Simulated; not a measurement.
## Ga2SSe bilayer, AA': gap against applied field, fitted and tested on a withheld row

System: Ga2SSe bilayer, AA', 2 Se, 4 Ga and 2 S in the cell. Cell as run: a = 3.681, b = 3.681, c = 30.581 Å, angles 90.0, 90.0, 120.0°, 8 atoms. From the study “Ga2SSe bilayer (AA') in a perpendicular field”.

Method: plane-wave DFT, PBE-D3(BJ), built-in PAW; response to a field along the normal, atoms held. The program's warnings: xc potential rough in thin density. Semilocal functionals give gaps that are too small, and excitons are not included. The field series itself is without spin-orbit coupling.

The smaller of the gaps on the path and on the k-mesh, counted as 0 under 0.03 eV.

Results; the value marked ? is withheld:

```
applied field (V/Å)  gap (eV)
              -0.05    1.7397
                  0         ?
               0.05    1.6856
                0.1    1.6509
                0.2    1.5698
                0.3    1.4774
```

Q: What gap should the row at applied field = 0 V/Å hold? Fit a suitable law to the other rows.

**Law.** A field shifts band edges to first order where they sit on different layers and to second order through mixing, so the gap is fitted as a parabola in the field. In symbols, E_g = c0 + c1 F + c2 F², with gap in eV.

**Fit.** Least squares on 5 rows gives c0 = 1.71427, c1 = -0.55935 and c2 = -0.774754.

```
applied field (V/Å)  computed      fit  computed − fit
              -0.05    1.7397  1.74030        -0.00060
               0.05    1.6856  1.68437         0.00123
                0.1    1.6509  1.65059         0.00031
                0.2    1.5698  1.57141        -0.00161
                0.3    1.4774  1.47674         0.00066
```

The linear term is -0.559 eV per V/Å and the quadratic one -0.775 eV per (V/Å)².

**Prediction.** At applied field = 0 V/Å the law predicts 1.71427 eV. The computed value is 1.7155 eV, 0.00123 above the prediction (0.1 % of it). The row lies between fitted rows, so this is an interpolation. The miss is about equal to the rms residual of the fit, 0.00100.

Measured cost of this study's runs, whether or not they are used above (PBE-D3(BJ), Ga2SeS, 8 atoms, k-mesh 18×18×1, cutoff 420 eV), all on 4 threads of Arm Neoverse V2, shared host:

| run | runs | wall time |
| --- | --- | --- |
| SCF, bands and DOS | 2 | 59 to 65 s each |
| SCF and bands | 4 | 42 to 44 s each |

[Logs are printed without paths, hosts, clocks, repeated set-up lines and the standing remarks that a program may print on its own settings, such as how far it seeks lower states.]

[Hosts, paths, dates, database ids (printed as entryN), source tags and the programs' standing remarks are cut or masked in the printed files.]

[Maps of the electrostatic potential energy from the program leave out the sawtooth potential of an applied field or a dipole correction, so their vacuum need not be flat; planar profiles and work functions include it.]
